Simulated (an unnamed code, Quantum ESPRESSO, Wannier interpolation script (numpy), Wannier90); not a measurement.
# Turning the moments of free-standing square Co monolayer, spacing 2.65 A

Aim: see how the Hall vector of free-standing square Co monolayer, spacing 2.65 A follows the direction of the moments.

Method: PBE, plane waves, spinors with spin–orbit coupling; Wannier interpolation on the unnamed code's states.

**1. Starting point**

The cell holds 1 atom: 1 Co. Cell: a = 2.650 Å, b = 2.650 Å, c = 14.000 Å, α = 90.0°, β = 90.0°, γ = 90.0°. model lattice. Vacuum lies along c.

 

**2. The state with spin–orbit coupling, the unnamed code**

Without spin–orbit coupling the anomalous Hall conductivity of a collinear magnet vanishes, so the run uses two-component states. It also sets the energy scale for the windows of the Wannier step. With the coupling on, the direction of the moments lowers the symmetry and decides which components may be finite. A path through the zone is solved too, as a test for the model.

Starting order: parallel moments, majority spin along (0.00, 0.00, 1.00).

The input, input.yaml:

```yaml
crystal:
  lattice:
    - [2.65, 0.0, 0.0]
    - [0.0, 2.65, 0.0]
    - [0.0, 0.0, 14.0]
  atoms:
    - { symbol: Co, position: [0.0, 0.0, 0.5], spin: 2.0, spin_axis: [0.0, 0.0, 1.0] }
kpoints:
  mp_grid: { grid: [8, 8, 1] }
  band_path:
    path: [[0.0, 0.0, 0.0], [0.0, 0.5, 0.0], [0.5, 0.5, 0.0], [0.0, 0.0, 0.0]]
    npoints: 15
scf:
  occupations: { method: fermi_dirac, width: 0.05 }
  n_extra_bands: 11
  max_iter: 120
  lower_state_search: "off"
hamiltonian:
  xc: pbe
  pseudopotentials: { kind: nc_fr }
magnetization:
  noncollinear: true
  spin_orbit: true
basis:
  ecutwfc: 1040.0
output:
  write_bands: true
  eigenvalues: true
checkpoint:
  write: ck
```

The run is started by

```sh
$ dft run input.yaml --threads 4 --pin off --max-ram 9216MiB --backend cpu --events-out ev --progress --plain --runs-dir out
```

Numbers of over 12 decimals in the logs are rounded to 6 here.

The log of the run:

```text
Warning: basis.ecutwfc = 1040 eV is below the records' recommended 1306.14654 eV, and the density's cutoff is lower with it unless basis.ecutrho_ratio is high enough to keep the records' density cutoff: compare with a run at a higher cutoff
scf.n_extra_bands = 11 over 17 filled bands (N_el = 17.0): the run solves 28 bands
Engine: dft, x86_64-unknown-linux-gnu
Pseudopotentials: kind: nc_fr
[...]
k-point 0: bands = [... 13 lower, -3.5379, -3.4762, -3.3204, -2.1170, -1.5582, -1.4790, -0.9092, -0.7881, ... 7 higher]
  k-point 1: bands = [... 13 lower, -3.5604, -3.5551, -3.2093, -2.0314, -1.9365, -1.5006, -0.7438, -0.4455, ... 7 higher]
  k-point 2: bands = [... 13 lower, -3.7551, -3.5281, -2.8550, -2.4383, -1.8131, -1.4665, -0.9983, 0.7372, ... 7 higher]
  k-point 14: bands = [... 13 lower, -2.5489, -2.5023, -2.4068, -1.1989, -0.6302, 3.8541, 3.9315, 3.9753, ... 7 higher]
[key lines of the parts left out:]
SCF converged after 11 iterations
Magnetization: |M| = 2.1512 μB,  M = (+0.0000, +0.0000, +2.1512) μB
Free energy (F): -4161.326122 eV
Fermi energy:    -1.797624 eV
```

Elapsed: 13 s, on 4 threads of AMD EPYC 9B14 (Zen 4), shared host; peak memory 1.1 GiB.

Read from the output:

* Fermi energy: -1.798 eV
* magnetization: 2.151 μB

The run ends ferromagnetic, in the typed pattern.

The cutoff lies under the one recommended for these potentials, to save time; total energies need not be converged at it.

**3. The Wannier set**

Hall sums need up to millions of k-points, far too many to solve directly. Wannier functions carry the Hamiltonian from a coarse mesh to any point. States in the frozen window are kept exactly on the mesh, and the wide outer window gives the s and p orbitals states to project on.

Trial orbitals: Co 4s, Co 4p and Co 3d (18 spinor functions). The windows are counted from the Fermi energy of the run before: outer to 38.0 eV above it, frozen to 3.0 eV.

input.yaml, the sections that differ from step 2:

```yaml
kpoints:
  mp_grid: { grid: [8, 8, 1] }
checkpoint:
  read: ck
  post_process_only: true
output:
  wannier:
    kmesh: [5, 5, 1]
    projections:
      - { species: Co, l: s, shell: 4 }
      - { species: Co, l: p, shell: 4 }
      - { species: Co, l: d, shell: 3 }
    seedname: w
    disentanglement:
      window: [-6.61, 36.2]
      frozen_window: [-6.61, 1.2]
      conv_tol: 1.0e-07
      mix: 0.5
    minimise: true
    stability_check: false
    conv_tol: 1.0e-05
    max_iter: 1500
    write_tb: true
    ahc: { kmesh: [20, 20, 1], sigma_tolerance_s_per_cm: 50.0 }
# crystal, scf, hamiltonian, magnetization, basis: as in step 2
```

The log of the run:

```text
[...]
Co: the file doesn't list 4p, so it is added from the neutral free atom
[...]
Crystal: 1 atoms, lattice volume = 98.315 Å³
Basis set: ecut = 1040 eV, 7417 PW (Γ)
Bands: 28, of which v1, the nominal top of the filled ones, is band 17 counted from 1 (16 counted from 0)
Symmetry: 8 space group operations + 8 with time reversal
[...]
k-points: 15 of 64 (time reversal used)
[...]
k-point 2: bands = [... 13 lower, -3.7551, -3.5281, -2.8550, -2.4383, -1.8131, -1.4665, -0.9983, 0.7372, ... 7 higher]
  k-point 14: bands = [... 13 lower, -2.5489, -2.5023, -2.4068, -1.1989, -0.6302, 3.8541, 3.9315, 3.9753, ... 7 higher]
Wannier search: line search 1 of at most 1500: gauge-dependent spread (as the search counts it) 8.4285144 Å², largest recent change 1.5e0 Å² against conv_tol 1.0e-5 Å², 0 stops escaped
[...]
[key lines of the parts left out:]
Magnetization: |M| = 2.1512 μB,  M = (+0.0000, -0.0000, +2.1512) μB
Free energy (F): -4161.326122 eV
Fermi energy:    -1.797624 eV
```

Run time: 85 s. Hardware: 4 threads; peak memory 3.1 GiB.

This step gave:

```yaml
gauge_invariant_spread: 13.00 Å²
total_spread: 16.48 Å²
line_searches_of_the_spread: 246
subspace_iterations: 70
```

The run warns that some states missed the solver's threshold; the test on the path below shows whether that reached the model.

**4. Berry-phase sums**

The Berry curvature peaks sharply where spin–orbit coupling splits states near the Fermi energy, so the sum is repeated on finer meshes, and a temperature smooths the occupation step.

A script picks the subspace from the projections, lowers the spread by a short descent, and takes spin and orbital operators from the orthonormalised projections. Pairs of states closer than 0.02 eV are damped in the spin and orbital sums (the key broadening serves the optics alone). Meshes are rounded to multiples of the Wannier mesh, and the results are averaged over the point group, which imposes its zeros and equalities. The tops of the windows are set anew from the energies on the Wannier mesh. The key l_leaves_out drops the listed p shells from the orbital operator. The cell holds 14.0 Å along the normal, vacuum included. Logs give S/cm of that cell; tables and results give the sheet's conductance, and components with a current or field along the normal have no meaning. The axis is that of the majority spin, which the programs print as a positive magnetization.

The input, berry.in:

```
seed = w
model = projections
fermi_energy = -1.79762
temperature = 300
threads = 4
electrons = 9
moments = -0.000 0.000 2.082
meshes = 60 60 1  130 130 1  200 200 1
reduce_mesh = true
outer_window = -6.61 36.17
frozen_window = -6.61 1.20
subspace_iterations = 15
spread_steps = 150
start = atomic
l_leaves_out = 2  # p shells of the metals
broadening = 0.05
plane = -0.5 -0.5 -0.0  1 0 0  0 1 0
plane_points = 61
node_window = 0.2
node_mesh = 14
tight_binding_limit = true
bands_file = bands.tsv
path = 0 0 0  0 0.5 0  0.5 0.5 0  0 0 0
check_window = 1.5
```

The run is started by

```sh
$ python berry.py berry.in
```

The log of the run:

```text
Wannier interpolation of Berry-phase quantities

 bands 124, functions 18, k-points 25 (5 5 1), neighbours 6
 states in the outer window: 102 to 115; frozen: 10 to 14
 subspace: Omega_I = 13.0173 A^2 after 15 iterations; least singular value of the projections 1.37e-01; spread descent 42 steps; share on the trial orbitals 0.9615
 total spread 20.8555 A^2
   n      centre (A)                     spread (A^2)
   1    0.0000    0.0000    6.9996     1.7387
   2    0.0000    0.0000    6.9990     1.7704
   3    0.0000    0.0000    7.0005     2.5182
   4    0.0000    0.0000    7.0012     2.6171
   5    0.0000    0.0000    7.0000     1.7771
   6    0.0000    0.0000    7.0000     1.8433
[...]
sums are averaged over 16 operations of the point group (8 with time reversal)
 Fermi level of the model for 9 electrons at 300 K: -1.7546 eV (+43 meV from the typed one)

 bands on the path within 1.5 eV of the Fermi level: miss against the run's own, r.m.s. 22.8 meV, largest 174 meV (530 levels)
 model ready after 2 s

 anomalous Hall conductivity at the Fermi level (S/cm)
   mesh            T = 0: yz          zx          xy    |  T: yz          zx          xy       seconds   points summed
   60   60    1          0.0         0.0        78.6  |         0.0         0.0        81.1       0.4      3600
  130  130    1          0.0         0.0        74.6  |         0.0         0.0        82.0       0.3      2625
  200  200    1          0.0         0.0        79.9  |         0.0         0.0        81.5       0.7      5775
 mesh 60 60 1: spin Hall z:xy x:yz y:zx      35.6      -0.3       0.9; orbital     524.7    -170.3     -15.5; Nernst   0.000   0.000  -0.311
 mesh 130 130 1: spin Hall z:xy x:yz y:zx      34.4      -0.3       1.2; orbital     526.0    -170.3     -15.9; Nernst   0.000   0.000  -0.306
 mesh 200 200 1: spin Hall z:xy x:yz y:zx      35.0      -0.3       1.1; orbital     525.4    -170.3     -15.7; Nernst   0.000   0.000  -0.299
 without the off-diagonal position elements, mesh 130 130 1, at T:         0.0         0.0        84.1
 largest part removed by the averaging on the shifted mesh 60 60 1 (noise of model and mesh): ahc 0, shc 0, ohc 0

 at the Fermi level, T = 300 K: states below 9.000, density of states 2.517 /eV a cell
 anomalous Nernst conductivity yz zx xy (A/(m K)):     0.000     0.000    -0.299
 plasma energies xx yy zz (eV):    3.647    3.647    0.000
 spin moment of the model (muB):    0.000    0.000    2.114
 orbital moment about the atoms (muB):   0.0000   0.0000   0.1631
 spin Hall conductivity ((hbar/e) S/cm); rows current, columns field
   x         0.0        0.0        0.0
             0.0        0.0       -0.3
             0.0       -1.1        0.0
   y         0.0        0.0        0.3
             0.0        0.0        0.0
             1.1        0.0        0.0
   z         0.0       35.0        0.0
           -35.0        0.0        0.0
             0.0        0.0        0.0
 orbital (atom-centred) Hall conductivity ((hbar/e) S/cm); rows current, columns field
   x         0.0        0.0        0.0
             0.0        0.0     -170.3
             0.0       15.7        0.0
   y         0.0        0.0      170.3
             0.0        0.0        0.0
           -15.7        0.0        0.0
   z         0.0      525.4        0.0
          -525.4        0.0        0.0
             0.0        0.0        0.0
[...]
curvature map on 61 x 61 points: largest |Omega| x y z (A^2)        0.0        0.0       37.9

 touching points of neighbouring bands within 0.2 eV: 10 found (0 s; the search isn't exhaustive)
    k (fractional)              lower band  E-EF (eV)  Chern number
  -0.2581  -0.1408   0.0000       10       0.034 line or unresolved
  -0.1408  -0.2581   0.0000       10       0.034 line or unresolved
   0.1551   0.2227   0.0000       10      -0.014 line or unresolved
   0.2227   0.1551   0.0000       10      -0.014 line or unresolved
  -0.1179   0.3181   0.0000       10       0.124 line or unresolved
   0.3182  -0.1179   0.0000       10       0.124 line or unresolved
  -0.1936   0.1714   0.0000       10      -0.041 line or unresolved
   0.1714  -0.1936   0.0000       10      -0.041 line or unresolved
  -0.4202  -0.0512   0.0000        8       0.102 line or unresolved
  -0.0512  -0.4202   0.0000        8       0.102 line or unresolved

 done after 4 s
```

It took 4.8 s on 4 threads; peak memory 0.23 GiB; 10 s of CPU time.

Counting electrons on the dense mesh moves the Fermi energy by +43 meV from the typed one; the mesh and smearing of the self-consistent run and the miss of the model all enter. All sums of the script use the moved value.

The model follows the run's bands within 1.5 eV of the Fermi energy to 23 meV r.m.s. and 174 meV at worst, inside the 50 and 400 meV that were set as limits.

On the meshes from coarse to fine the Hall conductance at 300 K reads 0.293, 0.296 and 0.294 e²/h. The last step changes it by under 1 %, so at the Fermi energy the sum has settled for this model.

On the meshes from coarse to fine the spin Hall component z:xy at 300 K reads 0.129, 0.124 and 0.126 (hbar/e) e²/h. The last step changes it by about 2 %, so at the Fermi energy the sum has settled for this model.

T = 300 K, mesh [200, 200, 1]. The anomalous Hall conductivity, xy by shift of the Fermi energy, zero at the neutral filling:

```tsv
shift of the Fermi energy (eV)	anomalous Hall conductivity, xy (e²/h)
-1.50	-0.216
-1.40	-0.212
-1.35	-0.215
-1.25	-0.234
-1.20	-0.249
-1.10	-0.27
-1.00	-0.19
-0.95	-0.302
-0.85	-0.75
-0.75	-2.02
-0.70	-2.53
-0.60	-1.45
-0.55	-0.887
-0.45	-0.351
-0.35	-0.091
-0.30	0.012
-0.20	0.095
-0.10	0.174
-0.05	0.228
0.00	0.295
0.05	0.377
0.10	0.468
0.20	0.259
0.30	-0.066
0.35	0.481
0.45	1.19
0.55	0.654
0.60	0.424
0.70	0.232
0.75	0.186
0.85	0.13
0.95	0.078
1.00	-0.001
1.10	0.002
1.20	0.057
1.25	0.056
1.35	0.052
1.40	0.05
1.50	0.046
```

T = 300 K, mesh [200, 200, 1]. Table of spin Hall conductivity, z:xy by shift of the Fermi energy, zero at the neutral filling:

shift of the Fermi energy (eV), spin Hall conductivity, z:xy ((hbar/e) e²/h) and a bar from the least value:
```
    -1.50       0.03 ####################
    -1.35      -0.01 ####################
    -1.20      -0.04 ###################
    -1.05      -0.15 #################
    -0.95      -0.25 ###############
    -0.80      -0.63 ########
    -0.65      -1.07 
    -0.50      -0.24 ###############
    -0.35      -0.08 ##################
    -0.20       0.00 ####################
    -0.05       0.09 #####################
     0.00       0.13 ######################
     0.05       0.16 #######################
     0.20       0.08 #####################
     0.35       0.20 #######################
     0.50       0.56 ##############################
     0.65       0.17 #######################
     0.80       0.10 #####################
     0.95       0.07 #####################
     1.05       0.09 #####################
     1.20       0.04 #####################
     1.35       0.04 ####################
     1.50       0.03 ####################
```

**5. Self-consistent run, the unnamed code**

The moments are set along another axis, and the chain is run anew.

Starting order: parallel moments, majority spin along (1.00, 0.00, 0.00).

input.yaml, the sections that differ from step 3:

```yaml
crystal:
  lattice:
    - [2.65, 0.0, 0.0]
    - [0.0, 2.65, 0.0]
    - [0.0, 0.0, 14.0]
  atoms:
    - { symbol: Co, position: [0.0, 0.0, 0.5], spin: 2.0, spin_axis: [1.0, 0.0, 0.0] }
kpoints:
  mp_grid: { grid: [8, 8, 1] }
  band_path:
    path: [[0.0, 0.0, 0.0], [0.0, 0.5, 0.0], [0.5, 0.5, 0.0], [0.0, 0.0, 0.0]]
    npoints: 15
output:
  write_bands: true
  eigenvalues: true
checkpoint:
  write: ck
# scf, hamiltonian, magnetization, basis: as in step 3
```

The run is started by

```sh
$ dft run input.yaml --threads 4 --pin off --max-ram 9216MiB --backend cpu --events-out ev --progress --plain --runs-dir out
```

The log of the run:

```text
[...]
Crystal: 1 atoms, lattice volume = 98.315 Å³
Basis set: ecut = 1040 eV, 7417 PW (Γ)
Bands: 28, of which v1, the nominal top of the filled ones, is band 17 counted from 1 (16 counted from 0)
Symmetry: 4 space group operations + 4 with time reversal
[...]
k-points: 25 of 64
Projection manifold: j_resolved (fully-relativistic pseudo-atomic orbitals)
[...]
k-point 0: bands = [... 13 lower, -3.5626, -3.4770, -3.3086, -2.1254, -1.5174, -1.5107, -0.9090, -0.7874, ... 7 higher]
  k-point 1: bands = [... 13 lower, -3.6125, -3.5216, -3.2024, -2.0559, -1.9091, -1.5025, -0.7413, -0.4453, ... 7 higher]
  k-point 2: bands = [... 13 lower, -3.7769, -3.5216, -2.8519, -2.4387, -1.8097, -1.4681, -0.9950, 0.7375, ... 7 higher]
  k-point 24: bands = [... 13 lower, -2.5326, -2.4713, -2.4437, -1.1970, -0.6311, 3.8800, 3.8827, 4.0235, ... 7 higher]
[key lines of the parts left out:]
SCF converged after 11 iterations
Magnetization: |M| = 2.1524 μB,  M = (+2.1524, -0.0000, -0.0000) μB
Free energy (F): -4161.327196 eV
Fermi energy:    -1.801651 eV
```

Elapsed: 16 s, on 4 threads; peak memory 1.2 GiB.

This step gave:

```yaml
fermi_energy: -1.802 eV
magnetization: 2.152 μB
```

The run ends ferromagnetic, in the typed pattern.

[end of part 1 of 2]

[Logs and program files are shortened in this print: banners, set-up blocks, solver, clock and traceback lines can be left out without a mark of their own.]

[Logs are printed without paths, hosts, clocks, repeated set-up lines and the standing remarks that a program may print on its own settings, such as how far it seeks lower states.]

[Hosts, paths, dates, database ids (printed as entryN), source tags and the programs' standing remarks are cut or masked in the printed files.]

[Where a cell is said to come from a database of computed structures, the database is the Materials Project.]

[Lattice constants of own cells that a recipe calls measured were typed without a cited source.]

[This study's Quantum ESPRESSO runs used version 7.5.]
